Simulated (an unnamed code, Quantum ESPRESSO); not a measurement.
# RbSrCl3 (Pm-3m): zone-centre phonons

Which modes does RbSrCl3 (Pm-3m) have at the zone centre?

Calculated with Quantum ESPRESSO 7.5; DFT PBEsol, scalar-relativistic, plane waves, PseudoDojo norm-conserving pseudopotentials.

## (1) The starting structure

It takes space group Pm-3m (No. 221, cubic). Conventional cell: a = 5.696 Å, b = 5.696 Å, c = 5.696 Å, α = 90.00°, β = 90.00°, γ = 90.00°. Nearest to Rb lie 12 Cl at 4.03 Å. Sr has 6 Cl at 2.85 Å nearest. Nearest to Cl lie 2 Sr at 2.85 Å and 4 Rb at 4.03 Å. Farther neighbours and most contacts between anions are not listed.

Coordinates:

```cif
data_structure
_symmetry_space_group_name_H-M 'Pm-3m'
_symmetry_Int_Tables_number 221
_cell_length_a 5.6963
_cell_length_b 5.6963
_cell_length_c 5.6963
_cell_angle_alpha 90.000
_cell_angle_beta 90.000
_cell_angle_gamma 90.000
_cell_volume 184.83
loop_
_atom_site_label
_atom_site_type_symbol
_atom_site_symmetry_multiplicity
_atom_site_Wyckoff_symbol
_atom_site_fract_x
_atom_site_fract_y
_atom_site_fract_z
_atom_site_occupancy
Rb1 Rb 1 b 0.50000 0.50000 0.50000 1
Sr1 Sr 1 a 0.00000 0.00000 0.00000 1
Cl1 Cl 3 d 0.50000 0.00000 0.00000 1
```

## (2) A first look

A cheap run with smearing and empty bands tells whether the crystal has a gap, which decides between fixed occupations and smearing later on.

Input file probe.in:

```
&CONTROL
  calculation = 'scf'
  prefix      = 'x'
  outdir      = './tmp'
  pseudo_dir  = './pseudo'
  tprnfor     = .true.
  tstress     = .true.
  verbosity   = 'high'
/
&SYSTEM
  ibrav       = 0
  nat         = 5
  ntyp        = 3
  ecutwfc     = 56.0
  occupations = 'smearing'
  smearing    = 'gaussian'
  degauss     = 0.01
/
&ELECTRONS
  conv_thr         = 1.0d-07
  mixing_beta      = 0.7
  electron_maxstep = 100
/
ATOMIC_SPECIES
 Rb     85.4678  Rb.upf
 Sr     87.6200  Sr.upf
 Cl     35.4500  Cl.upf
CELL_PARAMETERS angstrom
     5.696304000    0.000000000    0.000000000
     0.000000000    5.696304000    0.000000000
     0.000000000    0.000000000    5.696304000
ATOMIC_POSITIONS crystal
 Rb     0.500000000   0.500000000   0.500000000
 Sr     0.000000000   0.000000000   0.000000000
 Cl     0.500000000   0.000000000   0.000000000
 Cl     0.000000000   0.500000000   0.000000000
 Cl     0.000000000   0.000000000   0.500000000
K_POINTS automatic
 4 4 4 0 0 0
```

Launch:

```sh
> OMP_NUM_THREADS=1 mpirun -n 4 pw.x -nk 4 -in probe.in > probe.out
```

What it wrote:

```text
[banners, grids, parts of the stress and lines that vanish by symmetry left out]
Program PWSCF v.7.5
     Message from routine setup:
     using ibrav=0 with symmetry is DISCOURAGED, use correct ibrav instead
[...]
kinetic-energy cutoff     =      56.0000  Ry
     charge density cutoff     =     224.0000  Ry
     scf convergence threshold =      1.0E-07
[...]
Exchange-correlation= PBESOL
                           (   1   4  10   8   0   0   0)
[...]
48 Sym. Ops., with inversion, found
[...]
(     0          1          0      )
                  (     0          0          1      )
[...]
(  0.0000000  1.0000000  0.0000000 )
                  (  0.0000000  0.0000000  1.0000000 )
[...]
(     0         -1          0      )
                  (     0          0          1      )
[...]
( -1.0000000  0.0000000  0.0000000 )
                  (  0.0000000  1.0000000  0.0000000 )
[...]
number of k points=    10  Gaussian smearing, width (Ry)=  0.0100
[...]
End of self-consistent calculation
[...]
the Fermi energy is     4.2727 ev
!    total energy              =    -221.45401725 Ry
[...]
convergence has been achieved in   7 iterations
[...]
atom    1 type  1   force =     0.00000000    0.00000000    0.00000000
     atom    2 type  2   force =     0.00000000    0.00000000    0.00000000
     atom    3 type  3   force =     0.00000000    0.00000000    0.00000000
     atom    4 type  3   force =     0.00000000    0.00000000    0.00000000
     atom    5 type  3   force =     0.00000000    0.00000000    0.00000000
[...]
Total force =     0.000000     Total SCF correction =     0.000000
[...]
total   stress  (Ry/bohr**3)                   (kbar)     P=      -11.95
[...]
XML data file, charge density, pseudopotentials, collected wavefunctions

   JOB DONE.
```

The job ended after 12 s (4 MPI ranks of Arm Neoverse V2, shared host).

Numbers from this step:

```
volume per atom   : 36.97 Å³
pressure          : -1.195 GPa
gap on the k-mesh : 4.517 eV
```

A gap of 4.5 eV opens on this mesh, so the crystal is taken as an insulator; the start stands at -1.2 GPa.

## (3) Relaxation

The harmonic expansion starts where the forces on the atoms vanish, and stress shifts the frequencies, so cell and atoms are relaxed with tight thresholds.

Input file relax.in:

```
&CONTROL
  calculation   = 'vc-relax'
  prefix        = 'x'
  outdir        = './tmp'
  pseudo_dir    = './pseudo'
  tprnfor       = .true.
  tstress       = .true.
  forc_conv_thr = 2.0d-05
  etot_conv_thr = 1.0d-07
  nstep         = 40
/
&SYSTEM
  ibrav       = 0
  nat         = 5
  ntyp        = 3
  ecutwfc     = 56.0
  occupations = 'fixed'
  nbnd        = 22
/
&ELECTRONS
  conv_thr         = 1.0d-11
  mixing_beta      = 0.7
  electron_maxstep = 100
/
&IONS
/
&CELL
  press_conv_thr = 0.1
/
ATOMIC_SPECIES
 Rb     85.4678  Rb.upf
 Sr     87.6200  Sr.upf
 Cl     35.4500  Cl.upf
CELL_PARAMETERS angstrom
     5.696304000    0.000000000    0.000000000
     0.000000000    5.696304000    0.000000000
     0.000000000    0.000000000    5.696304000
ATOMIC_POSITIONS crystal
 Rb     0.500000000   0.500000000   0.500000000
 Sr     0.000000000   0.000000000   0.000000000
 Cl     0.500000000   0.000000000   0.000000000
 Cl     0.000000000   0.500000000   0.000000000
 Cl     0.000000000   0.000000000   0.500000000
K_POINTS automatic
 4 4 4 0 0 0
```

Launch:

```sh
> OMP_NUM_THREADS=1 mpirun -n 4 pw.x -nk 4 -in relax.in > relax.out
```

What it wrote:

```text
[banners, grids, parts of the stress and lines that vanish by symmetry left out]
[banner, memory and clock lines left out]
Program PWSCF v.7.5

[...]
kinetic-energy cutoff     =      56.0000  Ry
     charge density cutoff     =     224.0000  Ry
     scf convergence threshold =      1.0E-11
[...]
energy convergence thresh.=      1.0E-07
     force convergence thresh. =      2.0E-05
     press convergence thresh. =      1.0E-01
     Exchange-correlation= PBESOL
                           (   1   4  10   8   0   0   0)
[...]
48 Sym. Ops., with inversion, found
[...]
number of k points=    10
[...]
c_bands:  1 eigenvalues not converged
[...]
End of self-consistent calculation
[...]
highest occupied, lowest unoccupied level (ev):     0.7764    5.2932
!    total energy              =    -221.45401726 Ry
[...]
convergence has been achieved in  10 iterations
[...]
atom    1 type  1   force =     0.00000000    0.00000000    0.00000000
     atom    2 type  2   force =     0.00000000    0.00000000    0.00000000
     atom    3 type  3   force =     0.00000000    0.00000000    0.00000000
     atom    4 type  3   force =     0.00000000    0.00000000    0.00000000
     atom    5 type  3   force =     0.00000000    0.00000000    0.00000000
     Total force =     0.000000     Total SCF correction =     0.000000
[...]
total   stress  (Ry/bohr**3)                   (kbar)     P=      -11.98
[...]
number of bfgs steps    =   0
[...]
CELL_PARAMETERS (angstrom)
[...]
ATOMIC_POSITIONS (crystal)
Rb               0.5000000000        0.5000000000        0.5000000000
Sr               0.0000000000        0.0000000000        0.0000000000
Cl               0.5000000000        0.0000000000        0.0000000000
Cl               0.0000000000        0.5000000000        0.0000000000
[...]
New effective cutoffs (rho, wfc):  224.76   56.21
[...]
End of self-consistent calculation
[...]
highest occupied, lowest unoccupied level (ev):     0.8161    5.3450
!    total energy              =    -221.45460777 Ry
[...]
convergence has been achieved in   6 iterations
[...]
atom    1 type  1   force =     0.00000000    0.00000000    0.00000000
     atom    2 type  2   force =     0.00000000    0.00000000    0.00000000
     atom    3 type  3   force =     0.00000000    0.00000000    0.00000000
     atom    4 type  3   force =     0.00000000    0.00000000    0.00000000
     atom    5 type  3   force =     0.00000000    0.00000000    0.00000000
     Total force =     0.000000     Total SCF correction =     0.000000
[...]
total   stress  (Ry/bohr**3)                   (kbar)     P=      -10.86
[...]
number of bfgs steps    =   1
[...]
WARNING: bfgs curvature condition failed, Theta= 0.887
[...]
CELL_PARAMETERS (angstrom)
[...]
ATOMIC_POSITIONS (crystal)
[...]
New effective cutoffs (rho, wfc):  226.14   56.56
[...]
End of self-consistent calculation
[...]
highest occupied, lowest unoccupied level (ev):     0.8764    5.4234
!    total energy              =    -221.45537821 Ry
[...]
convergence has been achieved in   8 iterations
[...]
atom    1 type  1   force =     0.00000000    0.00000000    0.00000000
     atom    2 type  2   force =     0.00000000    0.00000000    0.00000000
     atom    3 type  3   force =     0.00000000    0.00000000    0.00000000
[...]
total   stress  (Ry/bohr**3)                   (kbar)     P=       -1.78
[...]
number of bfgs steps    =   4
[...]
CELL_PARAMETERS (angstrom)
[...]
ATOMIC_POSITIONS (crystal)
[...]
New effective cutoffs (rho, wfc):  232.68   58.19
[...]
highest occupied, lowest unoccupied level (ev):     1.1663    5.7988
!    total energy              =    -221.45701692 Ry
[...]
convergence has been achieved in   8 iterations
[...]
Total force =     0.000000     Total SCF correction =     0.000000
[...]
total   stress  (Ry/bohr**3)                   (kbar)     P=        0.09
[...]
number of bfgs steps    =   5
[...]
CELL_PARAMETERS (angstrom)
[...]
ATOMIC_POSITIONS (crystal)
[...]
New effective cutoffs (rho, wfc):  232.62   58.18
[...]
highest occupied, lowest unoccupied level (ev):     1.1636    5.7953
!    total energy              =    -221.45701705 Ry
[...]
convergence has been achieved in   6 iterations
[...]
Total force =     0.000000     Total SCF correction =     0.000000
[...]
total   stress  (Ry/bohr**3)                   (kbar)     P=       -0.00
[...]
number of bfgs steps    =   6
[...]
small trust_radius: resetting bfgs history
[...]
CELL_PARAMETERS (angstrom)
[...]
ATOMIC_POSITIONS (crystal)
[...]
New effective cutoffs (rho, wfc):  232.62   58.18
[...]
End of self-consistent calculation
[...]
highest occupied, lowest unoccupied level (ev):     1.1636    5.7953
!    total energy              =    -221.45701705 Ry
[...]
convergence has been achieved in   1 iterations
[...]
atom    3 type  3   force =     0.00000000    0.00000000    0.00000000
     atom    4 type  3   force =     0.00000000    0.00000000    0.00000000
     atom    5 type  3   force =     0.00000000    0.00000000    0.00000000
     Total force =     0.000000     Total SCF correction =     0.000000
[...]
total   stress  (Ry/bohr**3)                   (kbar)     P=       -0.00
[...]
bfgs converged in   8 scf cycles and   7 bfgs steps
[...]
End of BFGS Geometry Optimization
     Final enthalpy           =    -221.4570170531 Ry
     File ./tmp/x.bfgs deleted, as requested
[...]
CELL_PARAMETERS (angstrom)
[...]
ATOMIC_POSITIONS (crystal)
[...]
Cl               0.0000000000        0.5000000000        0.0000000000
Cl               0.0000000000        0.0000000000        0.5000000000
[...]
Final scf calculation at the relaxed structure.
[...]
kinetic-energy cutoff     =      56.0000  Ry
     charge density cutoff     =     224.0000  Ry
     scf convergence threshold =      1.0E-13
[...]
press convergence thresh. =      1.0E-01
     Exchange-correlation= PBESOL
                           (   1   4  10   8   0   0   0)
[...]
48 Sym. Ops., with inversion, found
[...]
number of k points=    10
[...]
c_bands:  1 eigenvalues not converged
     c_bands:  1 eigenvalues not converged
     c_bands:  1 eigenvalues not converged
[...]
End of self-consistent calculation
[...]
highest occupied, lowest unoccupied level (ev):     1.1637    5.7954
!    total energy              =    -221.45660492 Ry
[...]
convergence has been achieved in  12 iterations
[...]
atom    1 type  1   force =     0.00000000    0.00000000    0.00000000
     atom    2 type  2   force =     0.00000000    0.00000000    0.00000000
     atom    3 type  3   force =     0.00000000    0.00000000    0.00000000
     atom    4 type  3   force =     0.00000000    0.00000000    0.00000000
     atom    5 type  3   force =     0.00000000    0.00000000    0.00000000
     Total force =     0.000000     Total SCF correction =     0.000000
[...]
total   stress  (Ry/bohr**3)                   (kbar)     P=       -0.45
[...]
XML data file, charge density, pseudopotentials, collected wavefunctions
```

Run time: 92 s. Hardware: 4 MPI ranks; 6.1 min of CPU time.

The steps of the relaxation:

| step | energy less that of the first step (eV) | largest force (eV/Å) | pressure (GPa) | volume (Å³) |
| --- | --- | --- | --- | --- |
| 1 | 0.0000 | 0.0000 | -1.20 | 184.83 |
| 2 | -0.0080 | 0.0000 | -1.09 | 183.71 |
| 3 | -0.0185 | 0.0000 | -0.91 | 182.02 |
| 4 | -0.0306 | 0.0000 | -0.63 | 179.52 |
| 5 | -0.0401 | 0.0000 | -0.18 | 175.81 |
| 6 | -0.0408 | 0.0000 | 0.01 | 174.40 |
| 7 | -0.0408 | 0.0000 | 0.00 | 174.47 |
| 8 | -0.0408 | 0.0000 | 0.00 | 174.47 |
| 9 | -0.0352 | 0.0000 | -0.04 | 174.47 |

| conventional cell, symmetrised | before | after | change |
| --- | --- | --- | --- |
| a (Å) | 5.696 | 5.588 | -1.9 % |
| b (Å) | 5.696 | 5.588 | -1.9 % |
| c (Å) | 5.696 | 5.588 | -1.9 % |
| volume (Å³/atom) | 36.97 | 34.89 | -5.6 % |

The last row of the table of steps is pw.x's closing run on a basis chosen anew for the final cell, so its energy can jump.

Read from the output:

```yaml
volume_per_atom: 34.89 Å³
pressure: -0.04500 GPa
gap_on_the_k_mesh: 4.632 eV
```

The volume changes by -5.6 % from the cell with which this run began.

## (4) Ground state

Perturbation theory inherits every error of the wavefunctions, so the threshold is set near the limit of the arithmetic. With a gap, occupations are fixed, which also allows the response to an electric field.

Input file scf.in:

```
&CONTROL
  calculation = 'scf'
  prefix      = 'x'
  outdir      = './tmp'
  pseudo_dir  = './pseudo'
  tprnfor     = .true.
  tstress     = .true.
/
&SYSTEM
  ibrav       = 0
  nat         = 5
  ntyp        = 3
  ecutwfc     = 56.0
  occupations = 'fixed'
  nbnd        = 22
/
&ELECTRONS
  conv_thr         = 1.0d-12
  mixing_beta      = 0.7
  electron_maxstep = 100
/
ATOMIC_SPECIES
 Rb     85.4678  Rb.upf
 Sr     87.6200  Sr.upf
 Cl     35.4500  Cl.upf
CELL_PARAMETERS angstrom
     5.587759917    0.000000000    0.000000000
     0.000000000    5.587759917    0.000000000
     0.000000000    0.000000000    5.587759917
ATOMIC_POSITIONS crystal
 Rb     0.500000000   0.500000000   0.500000000
 Sr     0.000000000   0.000000000   0.000000000
 Cl     0.500000000   0.000000000   0.000000000
 Cl     0.000000000   0.500000000   0.000000000
 Cl     0.000000000   0.000000000   0.500000000
K_POINTS automatic
 4 4 4 0 0 0
```

Launch:

```sh
> OMP_NUM_THREADS=1 mpirun -n 4 pw.x -nk 4 -in scf.in > scf.out
```

What it wrote:

```text
[banners, grids, parts of the stress and lines that vanish by symmetry left out]
[banner, memory and clock lines left out]
Program PWSCF v.7.5

[...]
kinetic-energy cutoff     =      56.0000  Ry
     charge density cutoff     =     224.0000  Ry
     scf convergence threshold =      1.0E-12
[...]
Exchange-correlation= PBESOL
                           (   1   4  10   8   0   0   0)
[...]
48 Sym. Ops., with inversion, found
[...]
number of k points=    10
[...]
c_bands:  1 eigenvalues not converged
[...]
End of self-consistent calculation
[...]
highest occupied, lowest unoccupied level (ev):     1.1637    5.7954
!    total energy              =    -221.45660492 Ry
[...]
convergence has been achieved in  11 iterations
[...]
atom    1 type  1   force =     0.00000000    0.00000000    0.00000000
     atom    2 type  2   force =     0.00000000    0.00000000    0.00000000
     atom    3 type  3   force =     0.00000000    0.00000000    0.00000000
     atom    4 type  3   force =     0.00000000    0.00000000    0.00000000
     atom    5 type  3   force =     0.00000000    0.00000000    0.00000000
     Total force =     0.000000     Total SCF correction =     0.000000
[...]
total   stress  (Ry/bohr**3)                   (kbar)     P=       -0.45
[...]
XML data file, charge density, pseudopotentials, collected wavefunctions
```

The job ended after 16 s (4 MPI ranks; 62 s of CPU time).

The cell stands at -0.045 GPa, close enough for phonons.

[end of part 1 of 4]

[Host names and launcher messages were left out of these logs when they were recorded.]

[Logs are printed without paths, hosts, clocks, repeated set-up lines and the standing remarks that a program may print on its own settings, such as how far it seeks lower states.]

[Hosts, paths, dates, database ids (printed as entryN), source tags and the programs' standing remarks are cut or masked in the printed files.]
